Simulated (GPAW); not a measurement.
**W2CO2 MXene monolayer: work function by functional and basis**

Aim: the work function of both faces of W2CO2 MXene monolayer, and its spread over functionals and bases.

Method: GPAW, PAW setups; layer in a repeated cell with vacuum, relaxation of atoms and in-plane cell, in the first sound run; inputs show where later runs differ, in GPAW 26.7.0.

Most raw output is cut from this account.

### 1. Starting point

The cell holds 5 atoms: 2 O, 2 W and 1 C. Its edges and angles: a = 3.125 Å, b = 3.125 Å, c = 18.684 Å, α = 90.0°, β = 90.0°, γ = 120.0°. Vacuum lies along c.

Coordinates:

```cif
data_structure
_symmetry_space_group_name_H-M 'P 1'
_symmetry_Int_Tables_number 1
_cell_length_a 3.1254
_cell_length_b 3.1254
_cell_length_c 18.6844
_cell_angle_alpha 90.000
_cell_angle_beta 90.000
_cell_angle_gamma 120.000
_cell_volume 158.06
loop_
_atom_site_label
_atom_site_type_symbol
_atom_site_fract_x
_atom_site_fract_y
_atom_site_fract_z
_atom_site_occupancy
O1 O 0.33333 0.66667 0.37464 1
W2 W 0.66667 0.33333 0.43400 1
C3 C 0.00000 0.00000 0.50000 1
W4 W 0.33333 0.66667 0.56600 1
O5 O 0.66667 0.33333 0.62536 1
```

### 2. Relaxing the atoms

The atoms are relaxed first, since the surface dipole, and with it the work function, follows the positions of the outer layers.

Contents of run.py:

```python
import json
import numpy as np
from ase import Atoms
from ase.filters import FrechetCellFilter
from ase.optimize import BFGS
from gpaw import GPAW, PW

slab = Atoms(
    ['O', 'W', 'C', 'W', 'O'],
    positions=[
        [-0.00000, 1.80446, 7.00000],
        [1.56270, 0.90223, 8.10899],
        [0.00000, 0.00000, 9.34220],
        [-0.00000, 1.80446, 10.57540],
        [1.56270, 0.90223, 11.68439]],
    cell=[[3.12541, 0.0, 0.0], [-1.5627, 2.70668, 0.0], [0.0, 0.0, 18.6844]],
    pbc=[True, True, True])

slab.calc = GPAW(mode=PW(600), xc='PBE', kpts={'size': (12, 12, 1), 'gamma': True},
                 occupations={'name': 'fermi-dirac', 'width': 0.05}, nbands='160%',
                 convergence={'density': 1e-05}, maxiter=200,
                 symmetry={'tolerance': 1e-3}, txt='slab.txt')
result = {}
# The in-plane cell is free; stress needs a cell that repeats along all three vectors
path = []
opt = BFGS(FrechetCellFilter(slab, mask=[1, 1, 0, 0, 0, 1]), maxstep=0.2)
opt.attach(lambda: path.append((slab.get_potential_energy(), slab.positions.tolist(), slab.get_forces().tolist())))
result['relaxed'] = bool(opt.run(fmax=0.02, steps=45))
result['path'] = path
result['cell'] = slab.cell.tolist()
print('in-plane lattice', slab.cell.cellpar().round(4)[[0, 1, 5]])
energy = slab.get_potential_energy()
fermi = slab.calc.get_fermi_level()
v = slab.calc.get_electrostatic_potential().mean((0, 1)) - fermi
n = slab.calc.get_pseudo_density().mean((0, 1))
L = slab.cell[2, 2]
z = np.arange(len(v)) * L / len(v)
low, high = slab.positions[:, 2].min(), slab.positions[:, 2].max()
below, above = np.interp([low - 4.8, high + 4.8], z, v)
slopes = [np.interp(x, z, np.gradient(v, z)) for x in (low - 4.8, high + 4.8)]
eps = np.array([[slab.calc.get_eigenvalues(k, s) for k in range(len(slab.calc.get_ibz_k_points()))]
                for s in range(slab.calc.get_number_of_spins())]) - fermi
top, bottom = eps[eps < 0].max(), eps[eps > 0].min()
dipole = slab.get_dipole_moment()[2]
print(f'energy {energy:.4f} eV, Fermi level {fermi:.4f} eV, dipole {dipole:.5f} e A')
print(f'potential 4.8 A off the faces, from the Fermi level: lower {below:.4f} eV, upper {above:.4f} eV')
print(f'slope of the potential there: lower {slopes[0]:.5f}, upper {slopes[1]:.5f} eV/A')
print(f'nearest levels on the mesh: {top:.4f} and {bottom:.4f} eV')
print('magnetic moment', round(slab.get_magnetic_moment(), 3))
result.update(energy=energy, fermi=fermi, dipole=dipole, below=below, above=above, slopes=slopes, edges=[top, bottom],
              z=z.tolist(), v=v.tolist(), n=n.tolist(), positions=slab.positions.tolist(),
              forces=slab.get_forces(apply_constraint=False).tolist(), moments=slab.get_magnetic_moments().tolist())
json.dump(result, open('result.json', 'w'))
```

Run with:

```bash
$ OMP_NUM_THREADS=1 OPENBLAS_NUM_THREADS=1 python run.py
```

It took 15 min on 1 thread of Arm Neoverse V1, shared host; peak memory 0.47 GiB.

Numbers from this step:

| Item | Value |
| --- | --- |
| dipole along the normal | -5.93e-5 e·Å |
| levels nearest the Fermi level on the mesh | -0.2234, 0.03325 eV from the Fermi level |

The electrostatic potential energy of an electron (without an applied field's), less the Fermi level, planar mean by z:

z (Å), electrostatic potential energy of an electron (without an applied field's), less the Fermi level, planar mean (eV) and a bar from the least value:
```
        0        5.8 ##############################
        1        5.8 ##############################
        2        5.8 ##############################
        3        5.8 ##############################
        4        5.8 ##############################
        5        5.8 ##############################
        6        5.3 ##############################
        7       -9.8 ##############
        8      -23.3 
        9      -12.9 ###########
       10      -17.6 ######
       11      -13.9 ##########
       12       -0.3 ########################
       13        5.7 ##############################
       14        5.8 ##############################
       15        5.8 ##############################
       16        5.8 ##############################
       17        5.8 ##############################
       18        5.8 ##############################
```

The pseudo valence density, planar mean oscillates, so the rows of the table below give means over windows of 1.21 Å about each position, cut where the curve ends. Its maxima inside the range that stand out by 2 % of the span (Å: e/Å³): 7.1: 0.925, 8.3: 1.58, 10.4: 1.58, 11.6: 0.925. Its minima: 7.6: 0.731, 9.3: 0.697, 11.1: 0.731.

Table of pseudo valence density, planar mean by z; means over each step:

| z (Å) | pseudo valence density, planar mean (e/Å³) |
| --- | --- |
| 4.23 | 1.2e-4 |
| 5.45 | 0.00960 |
| 6.65 | 0.468 |
| 7.87 | 1.11 |
| 9.07 | 0.798 |
| 10.29 | 1.16 |
| 11.50 | 0.756 |
| 12.71 | 0.0748 |
| 13.91 | 8.1e-4 |
| 15.12 | 1.3e-5 |

The relaxation lowered the energy of the cell by 0.453 eV (energies extrapolated to zero smearing; the optimiser's log prints free energies). The largest force left on a free atom is 0.011 eV/Å.

### 3. Plane waves, PBE

With the geometry fixed, the planar mean of the potential gives the vacuum level on each side.

This step: GPAW, PAW setups; slab in vacuum (GPAW 26.7.0).

The cell differs from the one that the last finished run ended in (c 18.684 → 18.502 Å).

Changes to run.py since step 2:

```diff
@@ -3,4 +3,2 @@
 from ase import Atoms
-from ase.filters import FrechetCellFilter
-from ase.optimize import BFGS
 from gpaw import GPAW, PW
@@ -10,23 +8,16 @@
     positions=[
-        [-0.00000, 1.80446, 7.00000],
-        [1.56270, 0.90223, 8.10899],
-        [0.00000, 0.00000, 9.34220],
-        [-0.00000, 1.80446, 10.57540],
-        [1.56270, 0.90223, 11.68439]],
-    cell=[[3.12541, 0.0, 0.0], [-1.5627, 2.70668, 0.0], [0.0, 0.0, 18.6844]],
-    pbc=[True, True, True])
+        [0.00000, 1.78692, 7.00000],
+        [1.54751, 0.89346, 8.14105],
+        [0.00000, 0.00000, 9.25097],
+        [0.00000, 1.78692, 10.36087],
+        [1.54751, 0.89346, 11.50192]],
+    cell=[[3.09503, 0.0, 0.0], [-1.54751, 2.68037, 0.0], [0.0, 0.0, 18.5019]],
+    pbc=[True, True, False])
 
-slab.calc = GPAW(mode=PW(600), xc='PBE', kpts={'size': (12, 12, 1), 'gamma': True},
+slab.calc = GPAW(mode=PW(500), xc='PBE', kpts={'size': (12, 12, 1), 'gamma': True},
                  occupations={'name': 'fermi-dirac', 'width': 0.05}, nbands='160%',
                  convergence={'density': 1e-05}, maxiter=200,
+                 poissonsolver={'dipolelayer': 'xy'},
                  symmetry={'tolerance': 1e-3}, txt='slab.txt')
 result = {}
-# The in-plane cell is free; stress needs a cell that repeats along all three vectors
-path = []
-opt = BFGS(FrechetCellFilter(slab, mask=[1, 1, 0, 0, 0, 1]), maxstep=0.2)
-opt.attach(lambda: path.append((slab.get_potential_energy(), slab.positions.tolist(), slab.get_forces().tolist())))
-result['relaxed'] = bool(opt.run(fmax=0.02, steps=45))
-result['path'] = path
-result['cell'] = slab.cell.tolist()
-print('in-plane lattice', slab.cell.cellpar().round(4)[[0, 1, 5]])
 energy = slab.get_potential_energy()
```

Run time: 55 s. Hardware: 1 thread; peak memory 0.23 GiB.

This step gave:

```yaml
dipole_along_the_normal: 4.12e-4 e·Å
levels_nearest_the_fermi_level_on_the_mesh: -0.2230, 0.03319 eV from the Fermi level
upper_work_function: 5.797 eV
lower_work_function: 5.804 eV
```

Electrostatic potential energy of an electron (without an applied field's), less the Fermi level, planar mean against z:

| z (Å) | electrostatic potential energy of an electron (without an applied field's), less the Fermi level, planar mean (eV) |
| --- | --- |
| 0.0 | 5.80 |
| 0.5 | 5.81 |
| 1.0 | 5.80 |
| 1.5 | 5.80 |
| 2.0 | 5.80 |
| 2.5 | 5.80 |
| 3.0 | 5.80 |
| 3.5 | 5.80 |
| 4.0 | 5.80 |
| 4.5 | 5.80 |
| 5.0 | 5.78 |
| 5.5 | 5.69 |
| 6.0 | 5.14 |
| 6.5 | 1.47 |
| 7.0 | -11.4 |
| 7.5 | -11.9 |
| 8.0 | -25.4 |
| 8.5 | -20.3 |
| 9.0 | -13.4 |
| 9.5 | -13.4 |
| 10.0 | -20.2 |
| 10.5 | -25.5 |
| 11.0 | -11.9 |
| 11.5 | -11.4 |
| 12.0 | 1.43 |
| 12.5 | 5.13 |
| 13.0 | 5.69 |
| 13.5 | 5.78 |
| 14.0 | 5.79 |
| 14.5 | 5.79 |
| 15.0 | 5.80 |
| 15.5 | 5.80 |
| 16.0 | 5.80 |
| 16.5 | 5.80 |
| 17.0 | 5.80 |
| 17.5 | 5.80 |
| 18.0 | 5.80 |

The pseudo valence density, planar mean oscillates, so the rows of the table below give means over windows of 0.96 Å about each position, cut where the curve ends. Its maxima inside the range that stand out by 2 % of the span (Å: e/Å³): 7.13: 0.904, 8.09: 1.59, 10.41: 1.59, 11.37: 0.904. Its minima: 7.52: 0.731, 9.25: 0.697, 10.99: 0.731.

Table of pseudo valence density, planar mean by z; means over each step:

| z (Å) | pseudo valence density, planar mean (e/Å³) |
| --- | --- |
| 3.36 | 8.5e-6 |
| 4.32 | 1.9e-4 |
| 5.28 | 0.00578 |
| 6.24 | 0.207 |
| 7.20 | 0.815 |
| 8.16 | 1.26 |
| 9.12 | 0.726 |
| 10.08 | 1.17 |
| 11.04 | 0.905 |
| 12.00 | 0.411 |
| 12.96 | 0.0161 |
| 13.92 | 4.8e-4 |
| 14.88 | 1.9e-5 |

Force by atom:

| atom | x (eV/Å) | y (eV/Å) | z (eV/Å) | size |
| --- | --- | --- | --- | --- |
| O1 | 0.0000 | 0.0000 | -0.0743 | 0.0743 |
| W2 | 0.0000 | 0.0000 | 0.0278 | 0.0278 |
| C3 | 0.0000 | 0.0000 | 0.0000 | 0.0000 |
| W4 | 0.0000 | 0.0000 | -0.0278 | 0.0278 |
| O5 | 0.0000 | 0.0000 | 0.0743 | 0.0743 |

The potential is flat to 1.6e-5 eV/Å where it is read, so the vacuum is wide enough.

### 4. Self-consistent run: xc = "RPBE"

The same geometry under RPBE, to see how far the functional moves the levels against the vacuum.

Changes to run.py since step 3:

```diff
@@ -16,3 +16,3 @@
 
-slab.calc = GPAW(mode=PW(500), xc='PBE', kpts={'size': (12, 12, 1), 'gamma': True},
+slab.calc = GPAW(mode=PW(500), xc='RPBE', kpts={'size': (12, 12, 1), 'gamma': True},
                  occupations={'name': 'fermi-dirac', 'width': 0.05}, nbands='160%',
```

Run time: 57 s. Hardware: 1 thread; peak memory 0.23 GiB.

Numbers from this step:

| Quantity | Value |
| --- | --- |
| levels nearest the Fermi level on the mesh | -0.2243, 0.03359 eV from the Fermi level |
| upper work function | 5.652 eV |
| lower work function | 5.659 eV |

The electrostatic potential energy of an electron (without an applied field's), less the Fermi level, planar mean by z:

| z (Å) | electrostatic potential energy of an electron (without an applied field's), less the Fermi level, planar mean (eV) |
| --- | --- |
| 0 | 5.66 |
| 1 | 5.66 |
| 2 | 5.66 |
| 3 | 5.66 |
| 4 | 5.66 |
| 5 | 5.64 |
| 6 | 4.99 |
| 7 | -11.5 |
| 8 | -25.5 |
| 9 | -13.5 |
| 10 | -20.3 |
| 11 | -12.0 |
| 12 | 1.29 |
| 13 | 5.54 |
| 14 | 5.65 |
| 15 | 5.65 |
| 16 | 5.65 |
| 17 | 5.65 |
| 18 | 5.65 |

The pseudo valence density, planar mean oscillates, so the rows of the table below give means over windows of 0.96 Å about each position, cut where the curve ends. Its maxima inside the range that stand out by 2 % of the span (Å: e/Å³): 7.13: 0.903, 8.09: 1.60, 10.41: 1.60, 11.37: 0.903. Its minima: 7.52: 0.731, 9.25: 0.696, 10.99: 0.731.

Table of pseudo valence density, planar mean by z; means over each step:

| z (Å) | pseudo valence density, planar mean (e/Å³) |
| --- | --- |
| 3.36 | 9.2e-6 |
| 4.32 | 2.0e-4 |
| 5.28 | 0.00580 |
| 6.24 | 0.207 |
| 7.20 | 0.815 |
| 8.16 | 1.26 |
| 9.12 | 0.726 |
| 10.08 | 1.17 |
| 11.04 | 0.905 |
| 12.00 | 0.410 |
| 12.96 | 0.0160 |
| 13.92 | 5.0e-4 |
| 14.88 | 2.1e-5 |

Force by atom:

| atom | x (eV/Å) | y (eV/Å) | z (eV/Å) | size |
| --- | --- | --- | --- | --- |
| O1 | 0.000 | 0.000 | -0.383 | 0.383 |
| W2 | 0.000 | 0.000 | 0.022 | 0.022 |
| C3 | 0.000 | 0.000 | 0.000 | 0.000 |
| W4 | 0.000 | 0.000 | -0.022 | 0.022 |
| O5 | 0.000 | 0.000 | 0.383 | 0.383 |

The upper face's work function is 5.652 eV, against 5.797 eV in the first plane-wave PBE run at this geometry.

### 5. Self-consistent run: xc = "vdW-DF2"

The same geometry under vdW-DF2, to see how far the functional moves the levels against the vacuum (the van der Waals functionals take revPBE setups).

Changes to run.py since step 4:

```diff
@@ -16,3 +16,3 @@
 
-slab.calc = GPAW(mode=PW(500), xc='RPBE', kpts={'size': (12, 12, 1), 'gamma': True},
+slab.calc = GPAW(mode=PW(500), xc='vdW-DF2', kpts={'size': (12, 12, 1), 'gamma': True},
                  occupations={'name': 'fermi-dirac', 'width': 0.05}, nbands='160%',
```

Run time: 65 s. Hardware: 1 thread; peak memory 0.36 GiB.

This step gave:

- levels nearest the Fermi level on the mesh: -0.2276, 0.03883 eV from the Fermi level
- upper work function: 6.324 eV
- lower work function: 6.332 eV

The upper face's work function is 6.324 eV, against 5.797 eV in the first plane-wave PBE run at this geometry.

### 6. Self-consistent run: xc = "LDA"

The same geometry under LDA, to see how far the functional moves the levels against the vacuum.

Changes to run.py since step 5:

```diff
@@ -16,3 +16,3 @@
 
-slab.calc = GPAW(mode=PW(500), xc='vdW-DF2', kpts={'size': (12, 12, 1), 'gamma': True},
+slab.calc = GPAW(mode=PW(500), xc='LDA', kpts={'size': (12, 12, 1), 'gamma': True},
                  occupations={'name': 'fermi-dirac', 'width': 0.05}, nbands='160%',
```

Run time: 56 s. Hardware: 1 thread; peak memory 0.23 GiB.

This step gave:

| Quantity | Value |
| --- | --- |
| dipole along the normal | 4.13e-4 e·Å |
| levels nearest the Fermi level on the mesh | -0.2185, 0.03052 eV from the Fermi level |
| upper work function | 6.188 eV |
| lower work function | 6.195 eV |

The upper face's work function is 6.188 eV, against 5.797 eV in the first plane-wave PBE run at this geometry.

### 7. Self-consistent run: xc = "revPBE"

The same geometry under revPBE, to see how far the functional moves the levels against the vacuum.

Changes to run.py since step 6:

```diff
@@ -16,3 +16,3 @@
 
-slab.calc = GPAW(mode=PW(500), xc='LDA', kpts={'size': (12, 12, 1), 'gamma': True},
+slab.calc = GPAW(mode=PW(500), xc='revPBE', kpts={'size': (12, 12, 1), 'gamma': True},
                  occupations={'name': 'fermi-dirac', 'width': 0.05}, nbands='160%',
```

It took 55 s on 1 thread; peak memory 0.23 GiB.

This step gave:

| Quantity | Value |
| --- | --- |
| dipole along the normal | 4.12e-4 e·Å |
| levels nearest the Fermi level on the mesh | -0.2240, 0.03335 eV from the Fermi level |
| upper work function | 5.660 eV |
| lower work function | 5.668 eV |

The electrostatic potential energy of an electron (without an applied field's), less the Fermi level, planar mean by z:

| z (Å) | electrostatic potential energy of an electron (without an applied field's), less the Fermi level, planar mean (eV) |
| --- | --- |
| 0.0 | 5.66 |
| 0.5 | 5.67 |
| 1.0 | 5.67 |
| 1.5 | 5.67 |
| 2.0 | 5.67 |
| 2.5 | 5.67 |
| 3.0 | 5.67 |
| 3.5 | 5.67 |
| 4.0 | 5.67 |
| 4.5 | 5.66 |
| 5.0 | 5.65 |
| 5.5 | 5.56 |
| 6.0 | 5.01 |
| 6.5 | 1.36 |
| 7.0 | -11.5 |
| 7.5 | -11.9 |
| 8.0 | -25.5 |
| 8.5 | -20.3 |
| 9.0 | -13.5 |
| 9.5 | -13.5 |
| 10.0 | -20.3 |
| 10.5 | -25.5 |
| 11.0 | -12.0 |
| 11.5 | -11.5 |
| 12.0 | 1.32 |
| 12.5 | 5.00 |
| 13.0 | 5.55 |
| 13.5 | 5.64 |
| 14.0 | 5.65 |
| 14.5 | 5.66 |
| 15.0 | 5.66 |
| 15.5 | 5.66 |
| 16.0 | 5.66 |
| 16.5 | 5.66 |
| 17.0 | 5.66 |
| 17.5 | 5.66 |
| 18.0 | 5.66 |

The upper face's work function is 5.660 eV, against 5.797 eV in the first plane-wave PBE run at this geometry.

### 8. OptPBE vdW: xc = "optPBE-vdW"

The same geometry under optPBE-vdW, to see how far the functional moves the levels against the vacuum (the van der Waals functionals take revPBE setups).

Changes to run.py since step 7:

```diff
@@ -16,3 +16,3 @@
 
-slab.calc = GPAW(mode=PW(500), xc='revPBE', kpts={'size': (12, 12, 1), 'gamma': True},
+slab.calc = GPAW(mode=PW(500), xc='optPBE-vdW', kpts={'size': (12, 12, 1), 'gamma': True},
                  occupations={'name': 'fermi-dirac', 'width': 0.05}, nbands='160%',
```

Run time: 70 s. Hardware: 1 thread; peak memory 0.36 GiB.

This step gave:

```
levels nearest the Fermi level on the mesh : -0.2229, 0.03450 eV from the Fermi level
upper work function                        : 6.091 eV
lower work function                        : 6.099 eV
```

The electrostatic potential energy of an electron (without an applied field's), less the Fermi level, planar mean by z:

| z (Å) | electrostatic potential energy of an electron (without an applied field's), less the Fermi level, planar mean (eV) |
| --- | --- |
| 0.0 | 6.10 |
| 0.5 | 6.10 |
| 1.0 | 6.10 |
| 1.5 | 6.10 |
| 2.0 | 6.10 |
| 2.5 | 6.10 |
| 3.0 | 6.10 |
| 3.5 | 6.10 |
| 4.0 | 6.10 |
| 4.5 | 6.09 |
| 5.0 | 6.07 |
| 5.5 | 5.97 |
| 6.0 | 5.39 |
| 6.5 | 1.66 |
| 7.0 | -11.3 |
| 7.5 | -11.8 |
| 8.0 | -25.4 |
| 8.5 | -20.2 |
| 9.0 | -13.4 |
| 9.5 | -13.4 |
| 10.0 | -20.2 |
| 10.5 | -25.4 |
| 11.0 | -11.8 |
| 11.5 | -11.3 |
| 12.0 | 1.62 |
| 12.5 | 5.38 |
| 13.0 | 5.96 |
| 13.5 | 6.07 |
| 14.0 | 6.08 |
| 14.5 | 6.09 |
| 15.0 | 6.09 |
| 15.5 | 6.09 |
| 16.0 | 6.09 |
| 16.5 | 6.09 |
| 17.0 | 6.09 |
| 17.5 | 6.09 |
| 18.0 | 6.09 |

The upper face's work function is 6.091 eV, against 5.797 eV in the first plane-wave PBE run at this geometry.

### 9. Real-space grid: mode = "fd"

A real-space grid is a second complete basis, so it checks the plane-wave result.

Changes to run.py since step 8:

```diff
@@ -3,3 +3,3 @@
 from ase import Atoms
-from gpaw import GPAW, PW
+from gpaw import GPAW
 
@@ -16,3 +16,3 @@
 
-slab.calc = GPAW(mode=PW(500), xc='optPBE-vdW', kpts={'size': (12, 12, 1), 'gamma': True},
+slab.calc = GPAW(mode='fd', h=0.18, xc='PBE', kpts={'size': (12, 12, 1), 'gamma': True},
                  occupations={'name': 'fermi-dirac', 'width': 0.05}, nbands='160%',
```

Wall time 2.6 min (1 thread); peak memory 0.61 GiB.

This step gave:

- dipole along the normal: 3.66e-4 e·Å
- levels nearest the Fermi level on the mesh: -0.2231, 0.03317 eV from the Fermi level
- upper work function: 5.806 eV
- lower work function: 5.813 eV

Table of electrostatic potential energy of an electron (without an applied field's), less the Fermi level, planar mean by z:

| z (Å) | electrostatic potential energy of an electron (without an applied field's), less the Fermi level, planar mean (eV) |
| --- | --- |
| 0.0 | 5.81 |
| 0.5 | 5.81 |
| 1.0 | 5.81 |
| 1.5 | 5.81 |
| 2.0 | 5.81 |
| 2.5 | 5.81 |
| 3.0 | 5.81 |
| 3.5 | 5.81 |
| 4.0 | 5.81 |
| 4.5 | 5.81 |
| 5.0 | 5.79 |
| 5.5 | 5.71 |
| 6.0 | 5.16 |
| 6.5 | 1.54 |
| 7.0 | -11.4 |
| 7.5 | -11.9 |
| 8.0 | -25.4 |
| 8.5 | -20.2 |
| 9.0 | -13.4 |
| 9.5 | -13.4 |
| 10.0 | -20.2 |
| 10.5 | -25.5 |
| 11.0 | -11.9 |
| 11.5 | -11.4 |
| 12.0 | 1.50 |
| 12.5 | 5.15 |
| 13.0 | 5.70 |
| 13.5 | 5.79 |
| 14.0 | 5.80 |
| 14.5 | 5.81 |
| 15.0 | 5.81 |
| 15.5 | 5.81 |
| 16.0 | 5.81 |
| 16.5 | 5.81 |
| 17.0 | 5.81 |
| 17.5 | 5.81 |
| 18.0 | 5.81 |

The upper face's work function is 5.806 eV, against 5.797 eV in the first plane-wave PBE run at this geometry.

(Part 1 of 2 ends here.)

[Logs are printed without paths, hosts, clocks, repeated set-up lines and the standing remarks that a program may print on its own settings, such as how far it seeks lower states.]

[Hosts, paths, dates, database ids (printed as entryN), source tags and the programs' standing remarks are cut or masked in the printed files.]
